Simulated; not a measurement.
**4-layer Ga2S2 (AB) in a perpendicular field**

Aim: how the 4-layer Ga2S2 (AB) screens a field along its normal, and what the field does to its bands. A positive field points along +c.

Method: plane-wave DFT, PBE-D3(BJ), built-in PAW (set soft_1); PAW set soft_1.

## (1) Starting point

The cell holds 16 atoms: 8 S and 8 Ga. Its edges and angles: a = 3.588 Å, b = 3.588 Å, c = 84.555 Å, α = 90.0°, β = 90.0°, γ = 120.0°. Regions: layer 1: Ga2S2, 4 atoms (2 S and 2 Ga); layer 2: Ga2S2, 4 atoms (2 S and 2 Ga); layer 3: Ga2S2, 4 atoms (2 S and 2 Ga); layer 4: Ga2S2, 4 atoms (2 S and 2 Ga). Vacuum lies along c.

Coordinates:

```cif
data_structure
_symmetry_space_group_name_H-M 'P 1'
_symmetry_Int_Tables_number 1
_cell_length_a 3.5880
_cell_length_b 3.5880
_cell_length_c 84.5550
_cell_angle_alpha 90.000
_cell_angle_beta 90.000
_cell_angle_gamma 120.000
_cell_volume 942.70
loop_
_atom_site_label
_atom_site_type_symbol
_atom_site_fract_x
_atom_site_fract_y
_atom_site_fract_z
_atom_site_occupancy
S1 S 0.33333 0.66667 0.34179 1
Ga2 Ga 0.00000 0.00000 0.35361 1
Ga3 Ga 0.00000 0.00000 0.38247 1
S4 S 0.33333 0.66667 0.39428 1
S5 S 0.66667 0.33333 0.42976 1
Ga6 Ga 0.33333 0.66667 0.44158 1
Ga7 Ga 0.33333 0.66667 0.47044 1
S8 S 0.66667 0.33333 0.48226 1
S9 S 0.33333 0.66667 0.51774 1
Ga10 Ga 0.00000 0.00000 0.52956 1
Ga11 Ga 0.00000 0.00000 0.55842 1
S12 S 0.33333 0.66667 0.57024 1
S13 S 0.66667 0.33333 0.60572 1
Ga14 Ga 0.33333 0.66667 0.61753 1
Ga15 Ga 0.33333 0.66667 0.64639 1
S16 S 0.66667 0.33333 0.65821 1
```

## (2) Relaxation

The starting cell is a guess, so the in-plane lattice and the atoms are relaxed first, with the slab cut off from its images along the normal.

Input file input.yaml:

```yaml
crystal:
  lattice:
    - [3.588, 0.0, 0.0]
    - [-1.794, 3.1072991488, 0.0]
    - [0.0, 0.0, 84.555006441]
  atoms:
    - { symbol: S, position: [0.3333333333, 0.6666666667, 0.3417893418] }
    - { symbol: Ga, position: [0.0, 0.0, 0.3536085805] }
    - { symbol: Ga, position: [0.0, 0.0, 0.3824655353] }
    - { symbol: S, position: [0.3333333333, 0.6666666667, 0.3942847741] }
    - { symbol: S, position: [0.6666666667, 0.3333333333, 0.4297646365] }
    - { symbol: Ga, position: [0.3333333333, 0.6666666667, 0.4415838753] }
    - { symbol: Ga, position: [0.3333333333, 0.6666666667, 0.4704408301] }
    - { symbol: S, position: [0.6666666667, 0.3333333333, 0.4822600687] }
    - { symbol: S, position: [0.3333333333, 0.6666666667, 0.5177399313] }
    - { symbol: Ga, position: [0.0, 0.0, 0.5295591699] }
    - { symbol: Ga, position: [0.0, 0.0, 0.5584161247] }
    - { symbol: S, position: [0.3333333333, 0.6666666667, 0.5702353635] }
    - { symbol: S, position: [0.6666666667, 0.3333333333, 0.6057152259] }
    - { symbol: Ga, position: [0.3333333333, 0.6666666667, 0.6175344647] }
    - { symbol: Ga, position: [0.3333333333, 0.6666666667, 0.6463914195] }
    - { symbol: S, position: [0.6666666667, 0.3333333333, 0.6582106582] }
  periodic: [true, true, false]
kpoints:
  mp_grid: { grid: [12, 12, 1] }
hamiltonian:
  xc: pbe
  dispersion: d3bj
  pseudopotentials: { kind: paw, paw: { folder: soft_1 } }
scf:
  occupations: { method: fermi_dirac, width: 0.05 }
  convergence: { dr2_threshold: 1.0e-09 }
relax:
  f_tol: 0.004
  max_steps: 90
  cell: {}
output:
  write_potential: true
  write_density: true
  volumetric_format: npy
```

Started as:

```
dft run input.yaml --threads 4 --pin off --max-ram 12288MiB --backend cpu --events-out ev --progress --plain --runs-dir out
```

Numbers of over 12 decimals in the logs are rounded to 6 here.

The log of the run:

```text
Warning: relax.cell: scf.convergence.dr2_threshold = 1e-9 eV is looser than the 1.18436884898e-10 eV advised for a relaxation that steers and ends on the stress (1e-10 eV for each atom of the cell: 16, times the square of relax.cell.stress_2d_tol = 0.05 N/m over 36.8 Å (the atoms' height at the walk's start and 5 Å past either face), 1.360e-2 GPa, over a crystal's default 0.05). What an SCF threshold leaves in a stress goes as its square root, and in the free energy as the threshold itself, and one threshold admits the most on a small cell: [figures from the program's tests cut] Set scf.convergence.dr2_threshold to 1.18436884898e-10 eV or tighter. [rest of the remark cut]
Engine: dft, x86_64-unknown-linux-gnu
Pseudopotentials: kind: paw
Pseudopotential: S, paw, valence charge 6, recommended cutoff 420 eV (normal), soft_1/S.paw
Pseudopotential: Ga, paw, valence charge 13, recommended cutoff 420 eV (normal), soft_1/Ga.paw
Functional definition: PBE
  parameter kappa = 0.804
  parameter beta = 0.066725
  exchange = pbe_x(kappa = kappa, mu = beta*pi^2/3)
  correlation = pbe_c(beta = beta)
Crystal: 16 atoms, lattice volume = 942.703 Å³
Basis set: ecut = 420 eV, 18097 PW (Γ), exchange–correlation on 48×48×1152 points (8 copies of the dense FFT grid, shifted against one another)
Bands: 92, of which v1, the nominal top of the filled ones, is band 76 counted from 1 (75 counted from 0)
Symmetry: 6 space group operations
Space group: P3m1 (ITA 156), of the structure as read, at distance tolerance 9.8e-5 Å
k-points: 19 of 144 (time reversal used)
Non-local potential: S, projectors of the file, l = 0: 2, l = 1: 2, l = 2: 1
Non-local potential: Ga, projectors of the file, l = 0: 2, l = 1: 2, l = 2: 3, l = 3: 1
PAW form: soft (Blöchl's): semilocal exchange-correlation on the pseudo side does not see the compensation charge
PAW one-centre angular grid: S, 110 points (default); XC on 64 Gauss nodes
PAW one-centre angular grid: Ga, 590 points (default); XC on 64 Gauss nodes
Initial density: superposition of atomic densities (neutral atoms: chi_scale 0, normalization atom)
Initial wavefunctions: pseudopotential atomic-orbital guess
Functional: x = pbe(κ = 0.804, μ = 0.219515), c = pbe(β = 0.066725)
SCF iter   1: F=—  HF=-37496.591091 eV  |F-HF|=—  |Δ(HF+E_count)|=         —  Δρ=2.70e-2  dr2=7.36e0  ethr=3.10e-3  ⟨swp⟩=12.4  Hψ=10492  notcnv=0  defer=8
preconditioner: auto → Resta (q_TF=auto, 2.013 Å⁻¹)  ε∞=2.1  [insulator: Δε(μ)=1.861 eV  Ē_g=13.956 eV  σ=0.050 eV  W_gap=1.00  n_scr=54 (ndim 8)  ℏωp=14.9 eV  f_vac=0.641  D(μ)=0.00/eV (n_scr^D=0)  ε∞_Penn≈2.1  vacuum switching on, ρ_ref=1.4e-2 e/Å³]
SCF iter   2: F=—  HF=-37494.929281 eV  |F-HF|=—  |Δ(HF+E_count)|=    1.66e0  Δρ=1.40e-2  dr2=1.26e0  ethr=3.10e-3  ⟨swp⟩=4.3  Hψ=4317  notcnv=0  defer=165
SCF iter   3: F=—  HF=-37494.871336 eV  |F-HF|=—  |Δ(HF+E_count)|=   5.79e-2  Δρ=5.38e-3  dr2=2.62e-1  ethr=8.32e-4  ⟨swp⟩=4.1  Hψ=3676  notcnv=0  defer=165
SCF iter   4: F=—  HF=-37494.852979 eV  |F-HF|=—  |Δ(HF+E_count)|=   1.84e-2  Δρ=1.71e-3  dr2=1.99e-2  ethr=1.72e-4  ⟨swp⟩=3.5  Hψ=4234  notcnv=0  defer=161
SCF iter   5: F=—  HF=-37494.853510 eV  |F-HF|=—  |Δ(HF+E_count)|=   5.31e-4  Δρ=3.38e-4  dr2=8.62e-4  ethr=1.31e-5  ⟨swp⟩=2.8  Hψ=3713  notcnv=0  defer=157
SCF iter   6: F=—  HF=-37494.853453 eV  |F-HF|=—  |Δ(HF+E_count)|=   5.66e-5  Δρ=1.46e-4  dr2=2.84e-4  ethr=5.67e-7  ⟨swp⟩=2.8  Hψ=3978  notcnv=0  defer=157
SCF iter   7: F=—  HF=-37494.853681 eV  |F-HF|=—  |Δ(HF+E_count)|=   2.28e-4  Δρ=8.09e-5  dr2=4.82e-4  ethr=1.87e-7  ⟨swp⟩=3.6  Hψ=3708  notcnv=0  defer=156
SCF iter   8: F=—  HF=-37494.853643 eV  |F-HF|=—  |Δ(HF+E_count)|=   3.86e-5  Δρ=2.78e-5  dr2=8.55e-6  ethr=1.87e-7  ⟨swp⟩=2.6  Hψ=2209  notcnv=0  defer=153
SCF iter   9: F=—  HF=-37494.853861 eV  |F-HF|=—  |Δ(HF+E_count)|=   2.18e-4  Δρ=1.20e-5  dr2=7.25e-6  ethr=5.63e-9  ⟨swp⟩=3.7  Hψ=4190  notcnv=0  defer=153
SCF iter  10: F=—  HF=-37494.853860 eV  |F-HF|=—  |Δ(HF+E_count)|=   6.15e-7  Δρ=5.75e-6  dr2=2.26e-6  ethr=4.77e-9  ⟨swp⟩=2.7  Hψ=2519  notcnv=0  defer=153
SCF iter  11: F=—  HF=-37494.853860 eV  |F-HF|=—  |Δ(HF+E_count)|=   1.47e-7  Δρ=2.38e-6  dr2=1.35e-7  ethr=1.49e-9  ⟨swp⟩=2.6  Hψ=2075  notcnv=0  defer=153
SCF iter  12: F=—  HF=-37494.853860 eV  |F-HF|=—  |Δ(HF+E_count)|=   1.12e-8  Δρ=9.28e-7  dr2=1.47e-8  ethr=8.87e-11  ⟨swp⟩=3.3  Hψ=3530  notcnv=0  defer=153
SCF iter  13: F=—  HF=-37494.853860 eV  |F-HF|=—  |Δ(HF+E_count)|=   1.72e-8  Δρ=4.40e-7  dr2=2.72e-9  ethr=9.66e-12  ⟨swp⟩=2.7  Hψ=3173  notcnv=0  defer=153
SCF iter  14: F=—  HF=-37494.853860 eV  |F-HF|=—  |Δ(HF+E_count)|=   2.79e-9  Δρ=2.27e-7  dr2=2.90e-9  ethr=1.00e-12  ⟨swp⟩=11.5  Hψ=14404  notcnv=0
SCF iter  15: F=-37494.853860 eV  HF=-37494.853860 eV  |F-HF|=6.50e-9  |Δ(HF+E_count)|=   4.14e-9  Δρ=9.81e-8  dr2=5.44e-10  ethr=1.00e-12  ⟨swp⟩=8.4  Hψ=12328  notcnv=0
SCF 1 converged in 15 iterations: F = -37494.853860 eV  dr2 = 5.44e-10
  greatest PAW one-centre occupation: 0.994 electrons in one spin orbital (limit 2), on the Ga atom at site 14 (counted from 0), in its partial waves of l = 2
relax step   1: F+E_penalty+E_count = -37494.85386006 eV  Δ(F+E_penalty+E_count) = +0.000e0 eV  max|allowed force component| = 8.334e-1 eV/Å  Δτ_max = 0.0000 Å  P = +9.460 N/m  Ω = 942.703 Å³  fix = [c, alpha, beta]  reactions: c +0.000 N/m  (15 SCF iters, accepted)
Crystal: 16 atoms, lattice volume = 931.408 Å³
Basis set: ecut = 420 eV, 17977 PW (Γ), exchange–correlation on 48×48×1152 points (8 copies of the dense FFT grid, shifted against one another)
Initial density: handed on by an earlier stage of this run
Initial wavefunctions: those handed on with the density
iter 1 solved again at ethr=1.49e-4 eV; its pass at ethr=3.10e-3 eV (dr2=2.27e-1 eV) is discarded
SCF iter   1: F=—  HF=-37495.133221 eV  |F-HF|=—  |Δ(HF+E_count)|=         —  Δρ=5.92e-3  dr2=2.17e-1  ethr=1.49e-4  ⟨swp⟩=3.9  Hψ=10318  notcnv=0  defer=1
preconditioner: auto → Resta (q_TF=auto, 2.017 Å⁻¹)  ε∞=2.1  [insulator: Δε(μ)=1.612 eV  Ē_g=14.204 eV  σ=0.050 eV  W_gap=1.00  n_scr=54 (ndim 8)  ℏωp=15.0 eV  f_vac=0.638  D(μ)=0.00/eV (n_scr^D=0)  ε∞_Penn≈2.1  vacuum switching on, ρ_ref=1.5e-2 e/Å³]
SCF iter   2: F=—  HF=-37495.107455 eV  |F-HF|=—  |Δ(HF+E_count)|=   2.58e-2  Δρ=2.77e-3  dr2=5.24e-2  ethr=1.43e-4  ⟨swp⟩=5.1  Hψ=3176  notcnv=0  defer=9
SCF iter   3: F=—  HF=-37495.106515 eV  |F-HF|=—  |Δ(HF+E_count)|=   9.39e-4  Δρ=1.58e-3  dr2=4.12e-2  ethr=3.44e-5  ⟨swp⟩=4.4  Hψ=3932  notcnv=0  defer=41
[...]
Basis set: ecut = 420 eV, 18151 PW (Γ), exchange–correlation on 50×50×1152 points (8 copies of the dense FFT grid, shifted against one another)
Initial wavefunctions: pseudopotential atomic-orbital guess (no wavefunctions were taken with the density)
iter 1 solved again at ethr=2.59e-6 eV; its pass at ethr=3.10e-3 eV (dr2=3.94e-3 eV) is discarded
SCF iter   1: F=—  HF=-37495.149129 eV  |F-HF|=—  |Δ(HF+E_count)|=         —  Δρ=5.96e-5  dr2=1.12e-6  ethr=2.59e-6  ⟨swp⟩=4.9  Hψ=17035  notcnv=0
eigensolver tolerance schedule: the retry pair's looser diagonalisation over-reported the residual by 3524.66 of it (diagonalisation noise at an unbounded share of the residual, at the tolerance the schedule requests for it); recorded, not acted on — ethr = c·dr2/N_el stays at c = 1.0e-1
preconditioner: auto → Resta (q_TF=auto, 2.012 Å⁻¹)  ε∞=2.1  [insulator: Δε(μ)=1.764 eV  Ē_g=14.137 eV  σ=0.050 eV  W_gap=1.00  n_scr=54 (ndim 8)  ℏωp=14.9 eV  f_vac=0.632  D(μ)=0.00/eV (n_scr^D=0)  ε∞_Penn≈2.1  vacuum switching on, ρ_ref=1.4e-2 e/Å³]
SCF iter   2: F=—  HF=-37495.151233 eV  |F-HF|=—  |Δ(HF+E_count)|=   2.10e-3  Δρ=3.02e-5  dr2=7.01e-7  ethr=7.36e-10  ⟨swp⟩=5.1  Hψ=6739  notcnv=0
SCF iter   3: F=—  HF=-37495.151814 eV  |F-HF|=—  |Δ(HF+E_count)|=   5.81e-4  Δρ=1.75e-5  dr2=9.98e-8  ethr=4.61e-10  ⟨swp⟩=3.3  Hψ=3586  notcnv=0
SCF iter   4: F=—  HF=-37495.152242 eV  |F-HF|=—  |Δ(HF+E_count)|=   4.27e-4  Δρ=4.72e-6  dr2=3.20e-8  ethr=6.57e-11  ⟨swp⟩=4.1  Hψ=3926  notcnv=0
SCF iter   5: F=—  HF=-37495.152316 eV  |F-HF|=—  |Δ(HF+E_count)|=   7.46e-5  Δρ=8.20e-7  dr2=2.23e-8  ethr=2.11e-11  ⟨swp⟩=2.7  Hψ=2454  notcnv=0
SCF iter   6: F=—  HF=-37495.152320 eV  |F-HF|=—  |Δ(HF+E_count)|=   3.47e-6  Δρ=4.09e-7  dr2=3.09e-9  ethr=1.47e-11  ⟨swp⟩=1.7  Hψ=1884  notcnv=0
SCF iter   7: F=-37495.152320 eV  HF=-37495.152320 eV  |F-HF|=2.05e-8  |Δ(HF+E_count)|=   7.17e-7  Δρ=9.44e-8  dr2=1.86e-10  ethr=1.00e-12  ⟨swp⟩=16.3  Hψ=15201  notcnv=0
SCF 9 converged in 7 iterations: F = -37495.152320 eV  dr2 = 1.86e-10
relax step   9: F+E_penalty+E_count = -37495.15232041 eV  Δ(F+E_penalty+E_count) = -1.541e-4 eV  max|allowed force component| = 2.388e-3 eV/Å  Δτ_max = 0.0000 Å  P = -0.036 N/m  Ω = 944.889 Å³  fix = [c, alpha, beta]  reactions: c -0.000 N/m  stress off target by 3.61e-2 N/m on what of the cell is left free  SCF on the basis re-selected at this cell (its energy is not comparable with the rows above)  (7 SCF iters)
basis re-selected at this cell: Δ(F+E_penalty+E_count) = -1.541e-4 eV, ΔP = -0.001 N/m vs the last step (what re-selecting the basis moved, of the pressure what is left beyond the Pulay correction that the steps carried, after the strain that the cell walked since its last selection, with what the two solves' SCF thresholds leave and, on support functions, any second-order correction that the steps lacked; it is no measure of the basis error at this ecutwfc). The dense FFT grid was sized anew with the basis: this SCF ran on 25×25×576 points, the steps before it on 24×24×576, so part of this shift can come from that change (see relax.cell in the input reference). [rest of the remark cut]
WARN: The output density's exchange-correlation potential varies sharply where the density is thin. Do not read a vacuum level from v_tot or v_xc, or from such a field of the output density. On a cell that repeats whose density bears no net charge and no dipole along the vacuum's axis use v_es (v_loc + v_h of the components); under efield.dipole_correction with no amplitude use v_es + v_field, which holds any externa [...]
SCF converged after 7 iterations
Free energy (F): -37495.152320 eV
Harris-Foulkes:  -37495.152320 eV  (|F-HF|=2.05e-8)
Internal energy: -37495.152320 eV  (E = F + TS)
E sigma→0 (E₀):  -37495.152320 eV
Fermi energy:    -4.819063 eV
--- Per-component energies (eV) ---
  E_band       = -2439.867225
  E_kinetic    = 1736.218184
  E_local      = -2076750.083622  (includes V_loc(G=0)·N_el)
  E_nonlocal   = -466.949059
  E_hartree    = 1038740.419134
  E_xc         = -1215.568523
  E_vxc        = -1106.197548  (∫ρ·V_xc dr)
  E_paw        = -20800.673451  (= ΣΔE_a)
  E_vpaw       = -3333.694635  (= ΣTr[D̂ρ^β])
  E_aug_tail   = -0.001668  (compensation charges beyond the density's cutoff)
  E_ewald      = 1021265.607708
  E_disp       = -4.121025  (pairwise vdW)
  E_smearing   = -0.000000  (= −TS)
  E_closure    = -0.000000  (closes the sum)
  Σ components = -37495.152320   (vs F -37495.152320, Δ=0.00e0)
--- Forces (eV/Å), atoms counted from 1 ---
  atom   1  S      0.00000000     0.00000000     0.00058900
  atom   2  Ga     0.00000000     0.00000000    -0.00120588
  atom   3  Ga     0.00000000     0.00000000     0.00090419
  atom   4  S      0.00000000     0.00000000     0.00022991
  atom   5  S      0.00000000     0.00000000    -0.00080389
  atom   6  Ga     0.00000000     0.00000000    -0.00238785
  atom   7  Ga     0.00000000     0.00000000     0.00155734
  atom   8  S      0.00000000     0.00000000    -0.00039939
  atom   9  S      0.00000000     0.00000000     0.00034893
  atom  10  Ga    -0.00000000     0.00000000    -0.00147062
  atom  11  Ga    -0.00000000     0.00000000     0.00231010
  atom  12  S      0.00000000     0.00000000     0.00080615
  atom  13  S      0.00000000     0.00000000    -0.00011853
  atom  14  Ga     0.00000000     0.00000000    -0.00098360
  atom  15  Ga     0.00000000     0.00000000     0.00121229
  atom  16  S      0.00000000     0.00000000    -0.00058582
  max |Σ_I F_I| component: 2.31e-6 eV/Å
--- 2D stress c σ (N/m, compression-positive) ---
       -0.036067      -0.000000       0.000000
       -0.000000      -0.036067       0.000000
        0.000000       0.000000      -0.000000
  P = ½ c Tr σ = -0.0361 N/m
--- Band table (eV; the first three rows and the last of 19) ---
  k-point 0: bands = [... 72 lower, -6.8816, -6.5264, -6.0884, -5.6975, -3.8580, -3.6679, -3.4398, -3.2754, ... 12 higher]
  k-point 1: bands = [... 72 lower, -6.6835, -6.3949, -6.0270, -5.7081, -3.4172, -3.2794, -3.1013, -2.9622, ... 12 higher]
  k-point 2: bands = [... 72 lower, -6.5657, -6.3284, -6.0516, -5.8383, -2.8099, -2.7610, -2.6885, -2.6069, ... 12 higher]
  k-point 18: bands = [... 72 lower, -7.6435, -7.6264, -7.5595, -7.4550, -3.6157, -3.5582, -3.5222, -3.4990, ... 12 higher]
  the weakly bound empty levels are not read free of the cell's end (no_gap_told)
--- Relaxed structure (8 steps of the walk, 7 accepted, 1 SCFs on fresh bases) ---
  F+E_penalty+E_count = -37495.15232041 eV   max|allowed force component| = 2.388e-3 eV/Å   (the final SCF, on the basis selected at the relaxed cell)
  cell:  # Å, volume = 944.8888 Å³
    - [3.592157, 0, 0]
    - [-1.796079, 3.110900, 0]
    - [0, 0, 84.555006441]
  atoms:
    - { symbol: S, position: [0.333333, 0.666667, 0.336146] }
    - { symbol: Ga, position: [-1.8503717076008884e-17, -3.238150488543892e-17, 0.349063] }
    - { symbol: Ga, position: [-1.8503717076008884e-17, -3.238150488543892e-17, 0.378031] }
    - { symbol: S, position: [0.333333, 0.666667, 0.390892] }
    - { symbol: S, position: [0.666667, 0.333333, 0.427226] }
    - { symbol: Ga, position: [0.333333, 0.666667, 0.440087] }
    - { symbol: Ga, position: [0.333333, 0.666667, 0.469033] }
    - { symbol: S, position: [0.666667, 0.333333, 0.481893] }
    - { symbol: S, position: [0.333333, 0.666667, 0.518115] }
    - { symbol: Ga, position: [-1.850371707600888e-17, -3.238150488543892e-17, 0.530968] }
    - { symbol: Ga, position: [-1.850371707600888e-17, -3.238150488543892e-17, 0.559918] }
    - { symbol: S, position: [0.333333, 0.666667, 0.572773] }
    - { symbol: S, position: [0.666667, 0.333333, 0.609100] }
    - { symbol: Ga, position: [0.333333, 0.666667, 0.621968] }
    - { symbol: Ga, position: [0.333333, 0.666667, 0.650934] }
    - { symbol: S, position: [0.666667, 0.333333, 0.663852] }
```

Elapsed: 8.8 min, on 4 threads of Intel Xeon Platinum 8488C (Sapphire Rapids), shared host; peak memory 2.8 GiB.

Step by step:

```
step  energy less that of the first step (eV)  largest force component (eV/Å)  volume (Å³)
   1                                   0.0000                          0.8334       942.70
   2                                  -0.2494                          0.1343       931.41
   3                                  -0.2912                          0.0694       944.82
   4                                  -0.2827                          0.0696       949.84
   5                                  -0.2974                          0.0191       945.05
   6                                  -0.2982                          0.0069       945.41
   7                                  -0.2983                          0.0046       945.16
   8                                  -0.2983                          0.0024       944.89
  9*                                  -0.2985                          0.0024       944.89
```

Relaxation steps marked * repeat the geometry before them on a plane-wave basis chosen anew for their cell, so energy and pressure can jump there. Relaxation step 4 was tried and not accepted.

The run keeps the 6 symmetry operations that it works with, so distortions that break them were not tested.

```
cell as run  before  after  change
      a (Å)   3.588  3.592  +0.1 %
      b (Å)   3.588  3.592  +0.1 %
```

The atoms that moved most (Å, along periodic axes as changes of fractional coordinates times the final cell, across vacuum about the mean position):

```
atom     dx     dy      dz  length
  S1  0.000  0.000  -0.477   0.477
 S16  0.000  0.000   0.477   0.477
 Ga2  0.000  0.000  -0.384   0.384
Ga15  0.000  0.000   0.384   0.384
 Ga3  0.000  0.000  -0.375   0.375
Ga14  0.000  0.000   0.375   0.375
  S4  0.000  0.000  -0.287   0.287
 S13  0.000  0.000   0.286   0.286
```

The lattice constant a goes from 3.588 to 3.592 Å.

(Continued in part 2 of 3.)

[Logs are printed without paths, hosts, clocks, repeated set-up lines and the standing remarks that a program may print on its own settings, such as how far it seeks lower states.]

[Hosts, paths, dates, database ids (printed as entryN), source tags and the programs' standing remarks are cut or masked in the printed files.]

[Maps of the electrostatic potential energy from the program leave out the sawtooth potential of an applied field or a dipole correction, so their vacuum need not be flat; planar profiles and work functions include it.]
